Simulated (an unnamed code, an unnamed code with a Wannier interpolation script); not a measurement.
# From a coarse GW mesh to bands everywhere: KRb2RhF6 (Fm-3m)

G0W0 gives levels on a mesh alone; what do the bands of KRb2RhF6 (Fm-3m) look like between the points?

Main program and level: unnamed code; LDA, Wannier functions and G0W0, plane waves, PAW.

### Step 1. Set-up

The structure is cubic, space group Fm-3m (No. 225). Conventional cell: a = 8.876 Å, b = 8.876 Å, c = 8.876 Å, α = 90.00°, β = 90.00°, γ = 90.00°. K has 6 F at 2.45 Å nearest. Rb has 12 F at 3.15 Å nearest. Nearest to Rh lie 6 F at 1.99 Å. Nearest to F lie 1 Rh at 1.99 Å and 1 K at 2.45 Å and 4 Rb at 3.15 Å. Farther neighbours and most contacts between anions are not listed.

The cell and positions come from the Crystallography Open Database and are kept as given unless a step says otherwise. The default PAW set here is soft_2. Its files were made with PBE.

### Step 2. LDA bands

Levels along a band path, at the cheap level, show where the edges lie and whether the meshes to come will hold them.

This step: DFT, LDA, plane waves, PAW.

Input file input.yaml:

```yaml
crystal:
  lattice:
    - [0.0, 4.438, 4.438]
    - [4.438, 0.0, 4.438]
    - [4.438, 4.438, 0.0]
  atoms:
    - { symbol: K, position: [0.5, 0.5, 0.5] }
    - { symbol: Rb, position: [0.25, 0.25, 0.25] }
    - { symbol: Rb, position: [0.75, 0.75, 0.75] }
    - { symbol: Rh, position: [0.0, 0.0, 0.0] }
    - { symbol: F, position: [0.776, 0.224, 0.224] }
    - { symbol: F, position: [0.224, 0.776, 0.224] }
    - { symbol: F, position: [0.224, 0.776, 0.776] }
    - { symbol: F, position: [0.776, 0.224, 0.776] }
    - { symbol: F, position: [0.224, 0.224, 0.776] }
    - { symbol: F, position: [0.776, 0.776, 0.224] }
kpoints:
  mp_grid: { grid: [4, 4, 4] }
  band_path:
    path:
      - [[0.0, 0.0, 0.0], [0.5, 0.0, 0.5], [0.625, 0.25, 0.625]]
      - [[0.375, 0.375, 0.75], [0.0, 0.0, 0.0], [0.5, 0.5, 0.5], [0.5, 0.25, 0.75], [0.5, 0.0, 0.5]]
    npoints: 10
hamiltonian:
  xc: lda
scf:
  occupations: { method: fermi_dirac, width: 0.02 }
  n_extra_bands: 92
output:
  eigenvalues: true
  fatbands: true
  write_density: true
  write_potential: true
  elf: true
  volumetric_format: npy
```

Launch:

```sh
$ dft run input.yaml --threads 16 --pin off --max-ram 27648MiB --backend cpu --events-out ev --progress --plain --runs-dir out
```

Numbers of over 12 decimals in the logs are rounded to 6 here.

Output:

```text
scf.n_extra_bands = 92 over 43 filled bands (N_el = 86.0): the run solves 135 bands
Engine: dft, aarch64-unknown-linux-gnu
Pseudopotentials: kind: paw
Pseudopotential: K, paw, valence charge 9, recommended cutoff 420 eV (normal), K.paw
Pseudopotential: Rb, paw, valence charge 9, recommended cutoff 420 eV (normal), Rb.paw
Pseudopotential: Rh, paw, valence charge 17, recommended cutoff 420 eV (normal), Rh.paw
Pseudopotential: F, paw, valence charge 7, recommended cutoff 420 eV (normal), F.paw
Functional definition: SPW92
  exchange = slater_x
  correlation = pw_c
Crystal: 10 atoms, lattice volume = 174.820 Å³
Basis set: ecut = 420 eV, 3479 PW (Γ)
Bands: 135, of which v1, the nominal top of the filled ones, is band 43 counted from 1 (42 counted from 0)
Symmetry: 48 space group operations
Space group: Fm-3m (ITA 225), of the structure as read, at distance tolerance 5.6e-5 Å
k-points: 8 of 64
Non-local potential: K, projectors of the file, l = 0: 3, l = 1: 2, l = 2: 2
Non-local potential: Rb, projectors of the file, l = 0: 3, l = 1: 2, l = 2: 2
Non-local potential: Rh, projectors of the file, l = 0: 3, l = 1: 2, l = 2: 2, l = 3: 1
Non-local potential: F, projectors of the file, l = 0: 2, l = 1: 2, l = 2: 1
PAW form: soft (Blöchl's): semilocal exchange-correlation on the pseudo side does not see the compensation charge
PAW frozen core: K, regenerated for the run's functional, and the local potential with it (the file was generated under x = pbe(κ = 0.804, μ = 0.219515), c = pbe(β = 0.066725))
PAW frozen core: Rb, regenerated for the run's functional, and the local potential with it (the file was generated under x = pbe(κ = 0.804, μ = 0.219515), c = pbe(β = 0.066725))
PAW frozen core: Rh, regenerated for the run's functional, and the local potential with it (the file was generated under x = pbe(κ = 0.804, μ = 0.219515), c = pbe(β = 0.066725))
PAW frozen core: F, regenerated for the run's functional, and the local potential with it (the file was generated under x = pbe(κ = 0.804, μ = 0.219515), c = pbe(β = 0.066725))
PAW one-centre angular grid: K, 110 points (default); XC on 64 Gauss nodes
PAW one-centre angular grid: Rb, 110 points (default); XC on 64 Gauss nodes
PAW one-centre angular grid: Rh, 590 points (default); XC on 64 Gauss nodes
PAW one-centre angular grid: F, 110 points (default); XC on 64 Gauss nodes
Initial density: superposition of atomic densities (neutral atoms: chi_scale 0, normalization atom), corrected by the library's trained network
Initial wavefunctions: pseudopotential atomic-orbital guess
Functional: x = slater, c = lda
SCF iter   1: F=—  HF=-18886.103033 eV  |F-HF|=—  |Δ(HF+E_count)|=         —  Δρ=1.70e-2  dr2=3.50e-1  ethr=1.77e-3  ⟨swp⟩=6.0  Hψ=5470  notcnv=0  defer=371
preconditioner: auto → Resta (q_TF=auto, 2.424 Å⁻¹)  ε∞=1.7  [insulator: Δε(μ)=2.004 eV  Ē_g=29.444 eV  σ=0.020 eV  W_gap=1.00  n_scr=50 (ndim 8)  ℏωp=24.5 eV  f_vac=0.117  D(μ)=0.00/eV (n_scr^D=0)  ε∞_Penn≈1.7]
SCF iter   2: F=—  HF=-18886.024584 eV  |F-HF|=—  |Δ(HF+E_count)|=   7.84e-2  Δρ=8.44e-3  dr2=8.22e-2  ethr=4.07e-4  ⟨swp⟩=2.5  Hψ=1487  notcnv=0  defer=681
SCF iter   3: F=—  HF=-18886.006803 eV  |F-HF|=—  |Δ(HF+E_count)|=   1.78e-2  Δρ=2.59e-3  dr2=7.50e-3  ethr=9.55e-5  ⟨swp⟩=2.0  Hψ=602  notcnv=0  defer=687
SCF iter   4: F=—  HF=-18886.005250 eV  |F-HF|=—  |Δ(HF+E_count)|=   1.55e-3  Δρ=1.13e-3  dr2=1.03e-3  ethr=8.72e-6  ⟨swp⟩=2.0  Hψ=1264  notcnv=0  defer=688
SCF iter   5: F=—  HF=-18886.004990 eV  |F-HF|=—  |Δ(HF+E_count)|=   2.60e-4  Δρ=1.10e-4  dr2=1.27e-5  ethr=1.20e-6  ⟨swp⟩=1.9  Hψ=665  notcnv=0  defer=688
SCF iter   6: F=—  HF=-18886.005159 eV  |F-HF|=—  |Δ(HF+E_count)|=   1.69e-4  Δρ=2.32e-5  dr2=4.85e-7  ethr=1.48e-8  ⟨swp⟩=1.2  Hψ=431  notcnv=0  defer=688
SCF iter   7: F=-18886.005159 eV  HF=-18886.005159 eV  |F-HF|=1.49e-9  |Δ(HF+E_count)|=   4.55e-7  Δρ=1.27e-6  dr2=1.99e-9  ethr=1.16e-10  ⟨swp⟩=12.2  Hψ=7057  notcnv=0
SCF 1 converged in 7 iterations: F = -18886.005159 eV  dr2 = 1.99e-9
[...]
NSCF: frozen V_eff on 62 k-points
SCF converged after 7 iterations
Free energy (F): -18886.005159 eV
Harris-Foulkes:  -18886.005159 eV  (|F-HF|=1.49e-9)
Internal energy: -18886.005159 eV  (E = F + TS)
E sigma→0 (E₀):  -18886.005159 eV
Fermi energy:    5.867018 eV
--- Per-component energies (eV) ---
  E_band       = -782.005920
  E_kinetic    = 2438.550298
  E_local      = -8860.496488  (includes V_loc(G=0)·N_el)
  E_nonlocal   = 1185.797850
  E_hartree    = 3278.161818
  E_xc         = -1077.598492
  E_vxc        = -1317.530407  (∫ρ·V_xc dr)
  E_paw        = -10377.503928  (= ΣΔE_a)
  E_vpaw       = -784.664629  (= ΣTr[D̂ρ^β])
  E_aug_tail   = 0.013145  (compensation charges beyond the density's cutoff)
  E_ewald      = -5475.031373
  E_core_change = 2.102011  (= ΣΔE_core)
  E_smearing   = -0.000000  (= −TS)
  E_closure    = 0.000000  (closes the sum)
  Σ components = -18886.005159   (vs F -18886.005159, Δ=0.00e0)
--- Band table (eV; the first three rows and the last of 8) ---
  k-point 0: bands = [... 39 lower, 1.7607, 4.7077, 4.7077, 4.7077, 6.9880, 6.9880, 8.2672, 10.9641, ... 88 higher]
  k-point 1: bands = [... 39 lower, 1.7164, 4.7331, 4.7500, 4.7500, 7.0671, 7.0671, 8.9177, 11.3207, ... 88 higher]
  k-point 2: bands = [... 39 lower, 1.6593, 4.7581, 4.7897, 4.7897, 7.1443, 7.1443, 10.3330, 10.3690, ... 88 higher]
  k-point 7: bands = [... 39 lower, 1.6431, 4.7622, 4.7622, 4.8482, 6.8893, 7.1010, 10.8853, 10.8853, ... 88 higher]
```

It took 12 s on 16 threads of Arm Neoverse N1, shared host; peak memory 2.1 GiB.

In the SCF lines HF is the Harris–Foulkes energy and dr2 the Hartree energy of the density residual, in eV; the loop may stop once dr2 is under the threshold and the program's other checks hold. Hψ counts applications of the Hamiltonian.

This step gave:

| Quantity | Value |
| --- | --- |
| filled bands | 43 |
| gap | 2.001 eV |
| valence top at | X |
| conduction bottom at | X |
| least direct gap | 2.001 eV |

The gap is direct, at (0.500, 0.000, 0.500).

The electronic bands at the labelled points (eV, zero at the top of the highest nominally filled band):

```tsv
point	band 40	band 41	band 42	band 43	band 44	band 45	band 46	band 47
Γ	-3.09	-0.14	-0.14	-0.14	2.14	2.14	3.42	6.12
halfway	-3.09	-0.16	-0.06	-0.06	2.15	2.20	4.27	6.47
X	-3.10	-0.19	0.00	0.00	2.00	2.16	5.51	6.46
halfway	-3.11	-0.17	-0.01	0.00	2.02	2.18	5.59	6.38
U	-3.14	-0.13	-0.03	-0.02	2.07	2.23	5.82	6.07
jump to K	-3.14	-0.13	-0.03	-0.02	2.07	2.23	5.82	6.07
halfway	-3.15	-0.11	-0.09	-0.07	2.17	2.27	4.36	6.55
Γ	-3.09	-0.14	-0.14	-0.14	2.14	2.14	3.42	6.12
halfway	-3.13	-0.12	-0.10	-0.10	2.22	2.22	4.07	6.47
L	-3.19	-0.09	-0.06	-0.06	2.30	2.30	5.48	5.52
halfway	-3.20	-0.09	-0.07	-0.03	2.17	2.27	5.70	5.77
W	-3.21	-0.09	-0.09	0.00	2.04	2.25	6.04	6.04
halfway	-3.12	-0.16	-0.02	0.00	2.03	2.20	5.67	6.35
X	-3.10	-0.19	0.00	0.00	2.00	2.16	5.51	6.46
```

Valence density in the ac plane of the conventional cell at fractional y = 0.000, with atoms of K and Rh and F within 0.2 Å of it. It is the smooth field of the valence electrons, not physical close to the nuclei.

Values in e/Å³, 13 rows by 16 columns, each cell a mean:
```
 7  2  1  5  3  0  1  3  3  1  0  1  5  2  1  5
 1  0  0  0  0  0  0  0  0  0  0  0  0  0  0  1
 7  1  0  0  0  0  0  1  2  0  0  0  0  0  0  5
 4  1  0  0  0  0  0  6  8  1  0  0  0  0  0  3
 0  0  0  0  0  0  0  1  2  0  0  0  0  0  0  0
 2  1  0  1  3  1  1  3  4  1  1  3  1  0  0  2
 4  1  0  2 10  3  1  8 11  2  2  9  5  0  1  3
 1  0  0  0  1  1  0  2  2  1  0  1  1  0  0  1
 0  0  0  0  0  0  0  2  3  1  0  0  0  0  0  0
 6  1  0  0  0  0  0  6  8  1  0  0  0  0  0  4
 5  1  0  0  0  0  0  1  1  0  0  0  0  0  0  4
 1  0  0  0  0  0  0  1  1  0  0  0  0  0  0  1
 9  2  1  7  4  0  1  3  4  1  0  2  8  3  1  7
```
Columns run along a (8.9 Å), rows up along c (8.9 Å), edges of the conventional cell, whose origin can differ from the input's. Atoms in or near the plane, at fractional coordinates: K at (0.50, 0.00), K at (0.00, 0.50), Rh at (0.00, 0.00), Rh at (0.50, 0.50), F at (0.22, 0.00), F at (0.72, 0.50), F at (0.78, 0.00), F at (0.28, 0.50), F at (0.00, 0.22), F at (0.50, 0.72), F at (0.50, 0.28), F at (0.00, 0.78).

Electrostatic potential energy in the ac plane of the conventional cell at fractional y = 0.000, with atoms of K and Rh and F within 0.2 Å of it. With pseudopotentials it is smooth inside the atoms' cores, unlike the true potential.

Ten even steps from '0' (-57 eV) to '9' (10 eV), each cell a mean:
```
0058533799732258994237720
1479877999864579998779862
7899999999988899999999987
6899999999999999999999996
2599999999997899999999973
2499999999953489999999963
4799999999942269999999995
9999999999963489999999999
9999999999987899999999999
7899999999864589999999987
3579985478610048854699863
1369962248400017622489842
2379973358400027733499852
4689997789741268977899975
8899999999987789999999998
9999999999986799999999999
7999999999942379999999998
3599999999942379999999984
2499999999974599999999962
3699999999999999999999984
7999999999999999999999998
4689999999977789999999975
0168745899743368996458840
0048422699631248983226610
```
Columns run along a (8.9 Å; values clipped at the 3rd and 97th percentile), rows up along c (8.9 Å), edges of the conventional cell, whose origin can differ from the input's. Atoms in or near the plane, at fractional coordinates: K at (0.50, 0.00), K at (0.00, 0.50), Rh at (0.00, 0.00), Rh at (0.50, 0.50), F at (0.22, 0.00), F at (0.72, 0.50), F at (0.78, 0.00), F at (0.28, 0.50), F at (0.00, 0.22), F at (0.50, 0.72), F at (0.50, 0.28), F at (0.00, 0.78).

### Step 3. Wannier functions (F:2p Rb:5s Rh:4d) on 8×8×8

Localised functions give a small Hamiltonian that interpolates between mesh points at no cost.

This step: maximally localised Wannier functions, LDA, plane waves, PAW.

input.yaml, the sections that differ from step 2:

```yaml
kpoints:
  mp_grid: { grid: [4, 4, 4] }
scf:
  occupations: { method: fixed }
  n_extra_bands: 92
output:
  wannier:
    kmesh: [8, 8, 8]
    projections:
      - { species: F, l: p, shell: 2 }
      - { species: Rb, l: s, shell: 5 }
      - { species: Rh, l: d, shell: 4 }
    minimise: true
    write_hr: true
    seedname: w
    conv_tol: 1.0e-07
    max_iter: 4000
    disentanglement:
      window: [0.74, 29.21]
      frozen_window: [0.74, 10.85]
      conv_tol: 1.0e-08
# crystal, hamiltonian: as in step 2
```

Output:

```text
[...]
Crystal: 10 atoms, lattice volume = 174.820 Å³
Basis set: ecut = 420 eV, 3479 PW (Γ)
Bands: 135, of which v1, the nominal top of the filled ones, is band 43 counted from 1 (42 counted from 0)
Symmetry: 48 space group operations
[...]
k-points: 8 of 64
[...]
SCF iter   1: F=—  HF=-18886.103254 eV  |F-HF|=—  |Δ(HF+E_count)|=         —  Δρ=1.71e-2  dr2=3.54e-1  ethr=1.77e-3  ⟨swp⟩=4.5  Hψ=3760  notcnv=0  defer=717
[...]
SCF iter   7: F=-18886.005159 eV  HF=-18886.005159 eV  |F-HF|=1.23e-9  |Δ(HF+E_count)|=   4.56e-7  Δρ=1.32e-6  dr2=2.69e-9  ethr=1.16e-10  ⟨swp⟩=14.0  Hψ=8723  notcnv=0
SCF 1 converged in 7 iterations: F = -18886.005159 eV  dr2 = 2.69e-9
[...]
NSCF: frozen V_eff on 32 k-points
the Wannier pass solved 32 of the 512 points of its mesh, and has the states at the others by symmetry: states obtained by the crystal's operations at points that were solved too leave a residual of 7.49e-13 eV (read by the count's bands and the next), within 5.56e-6 eV
SCF converged after 7 iterations
Free energy (F): -18886.005159 eV
[...]
Internal energy: -18886.005159 eV  (E = F + TS)
E sigma→0 (E₀):  -18886.005159 eV
Fermi energy:    4.848304 eV
[...]
--- Band table (eV; the first three rows and the last of 8) ---
  k-point 0: bands = [... 39 lower, 1.7607, 4.7077, 4.7077, 4.7077, 6.9880, 6.9880, 8.2672, 10.9641, ... 88 higher]
  k-point 1: bands = [... 39 lower, 1.7164, 4.7332, 4.7501, 4.7501, 7.0671, 7.0671, 8.9177, 11.3207, ... 88 higher]
  k-point 2: bands = [... 39 lower, 1.6593, 4.7581, 4.7897, 4.7897, 7.1443, 7.1443, 10.3330, 10.3690, ... 88 higher]
  k-point 7: bands = [... 39 lower, 1.6431, 4.7623, 4.7623, 4.8482, 6.8894, 7.1010, 10.8853, 10.8853, ... 88 higher]
Wannier search: line search 1 of at most 4000: gauge-dependent spread (as the search counts it) 27.3352161 Å², largest recent change 3.2e1 Å² and fall left 4.1e-1 Å² against conv_tol 1.0e-7 Å², 0 stops escaped
[...]
WARN: <dir> 986 periodic images of 932 elements of H(R) lie 4.88e-4 to 1.95e-3 Å beyond their element's nearest image, near the 9.77e-4 Å window within which an element is shared among its images; whether they share it moves the interpolated H(k) by 2.5e-3 eV (Frobenius norm, root mean square over the Brillouin zone); at the model's own mesh points H(k) does not change
```

Run time: 1.8 min. Hardware: 16 threads; peak memory 5 GiB.

w.win, one line in 2:

```text
! dft wannier90 interface
! states of the run's bands (counted from 1): 1-100
num_wann  = 25
conv_tol = 1e-7
dis_win_min = 0.74
dis_froz_min = 0.74
dis_num_iter = 10000
guiding_centres = true

Ang
                    4.438                      0.0                    4.438
end unit_cell_cart
begin atoms_frac
Rb                      0.25                     0.25                     0.25
Rh                       0.0                      0.0                      0.0
F                      0.224                    0.776                    0.224
F                      0.776                    0.224                    0.776
F                      0.776                    0.776                    0.224
```

Numbers from this step:

* gauge-invariant spread: 62.18 Å²
* diagonal spread: 0.03090 Å²
* off-diagonal spread: 16.20 Å²
* total spread: 78.42 Å²
* least projectability: 1.60e-4
* localisation steps: 122
* disentanglement steps: 843
* r.m.s. interpolation error: 0.001000 eV
* r.m.s. error near the gap: 0.001522 eV

Near the gap the model misses directly solved bands by 1.5 meV r.m.s. and by 18 meV at most in the window tested. This tests the starting bands, not the corrections carried with them.

Wannier functions, by row:

```tsv
function	x (Å)	y (Å)	z (Å)	spread (Å²)	nearest atom	distance (Å)
1	1.462	4.493	4.612	2.782	F5	0.557
2	1.462	4.256	4.406	2.782	F5	0.557
3	1.466	4.55	4.308	2.791	F5	0.549
4	4.308	1.466	4.549	2.793	F6	0.55
5	4.612	1.462	4.494	2.784	F6	0.557
6	4.407	1.463	4.257	2.779	F6	0.557
7	7.411	4.303	4.547	2.789	F7	0.551
8	7.414	4.412	4.253	2.778	F7	0.559
9	7.415	4.614	4.5	2.788	F7	0.56
10	4.5	7.415	4.614	2.786	F8	0.559
11	4.548	7.412	4.301	2.797	F8	0.552
12	4.254	7.414	4.411	2.772	F8	0.558
13	4.256	4.408	1.463	2.779	F9	0.557
14	4.548	4.307	1.466	2.791	F9	0.55
15	4.495	4.611	1.462	2.785	F9	0.557
16	4.412	4.253	7.414	2.776	F10	0.559
17	4.614	4.5	7.415	2.783	F10	0.559
18	4.302	4.548	7.411	2.794	F10	0.552
19	2.219	2.219	2.219	5.843	Rb2	0
20	6.657	6.657	6.657	5.843	Rb3	0
21	0.002	0.001	0.001	3.326	Rh4	0.002
22	-0.004	0.003	-0.002	3.308	Rh4	0.005
23	0.003	-0.004	-0.002	3.33	Rh4	0.005
24	0.001	0.002	0.001	3.314	Rh4	0.002
25	-0.004	-0.004	0.002	3.327	Rh4	0.006
```

Frozen up to 6.00 eV; above it the model need not follow the bands. Electronic bands along the path, in eV, zero at the valence-band top:

```tsv
point	band 40	band 41	band 42	band 43	band 44	band 45	band 46	band 47
Γ	-3.09	-0.14	-0.14	-0.14	2.14	2.14	3.42	6.57
halfway	-3.09	-0.16	-0.06	-0.06	2.15	2.20	4.27	7.68
X	-3.10	-0.19	0.00	0.00	2.00	2.16	5.51	6.88
halfway	-3.11	-0.17	-0.01	0.00	2.02	2.18	5.59	6.74
U	-3.14	-0.13	-0.03	-0.02	2.07	2.23	5.82	6.10
jump to K	-3.14	-0.13	-0.03	-0.02	2.07	2.23	5.82	6.10
halfway	-3.15	-0.11	-0.09	-0.07	2.17	2.27	4.36	7.81
Γ	-3.09	-0.14	-0.14	-0.14	2.14	2.14	3.42	6.57
halfway	-3.13	-0.12	-0.10	-0.10	2.22	2.22	4.07	7.82
L	-3.19	-0.09	-0.06	-0.06	2.30	2.30	5.48	5.52
halfway	-3.20	-0.09	-0.07	-0.03	2.17	2.27	5.70	5.77
W	-3.21	-0.09	-0.09	0.00	2.04	2.25	6.04	6.04
halfway	-3.12	-0.16	-0.02	0.00	2.03	2.20	5.67	6.65
X	-3.10	-0.19	0.00	0.00	2.00	2.16	5.51	6.88
```

The same for Kohn-Sham, solved directly:

```tsv
point	band 40	band 41	band 42	band 43	band 44	band 45	band 46	band 47
Γ	-3.09	-0.14	-0.14	-0.14	2.14	2.14	3.42	6.12
X	-3.10	-0.19	0.00	0.00	2.00	2.16	5.51	6.46
U	-3.14	-0.13	-0.03	-0.02	2.07	2.23	5.82	6.07
K	-3.14	-0.13	-0.03	-0.02	2.07	2.23	5.82	6.07
Γ	-3.09	-0.14	-0.14	-0.14	2.14	2.14	3.42	6.12
L	-3.19	-0.09	-0.06	-0.06	2.30	2.30	5.48	5.52
W	-3.21	-0.09	-0.09	0.00	2.04	2.25	6.04	6.04
X	-3.10	-0.19	0.00	0.00	2.00	2.16	5.51	6.46
```

(Part 1 of 2 ends here.)

[Paths, hosts, dates, memory and timing lines, banners, echoed tables and standing remarks are left out of the program output.]

[Logs are printed without paths, hosts, clocks, repeated set-up lines and the standing remarks that a program may print on its own settings, such as how far it seeks lower states.]

[Runs of the session that timed out or met a known fault of the program may be left out.]

[Hosts, paths, dates, database ids (printed as entryN), source tags and the programs' standing remarks are cut or masked in the printed files.]
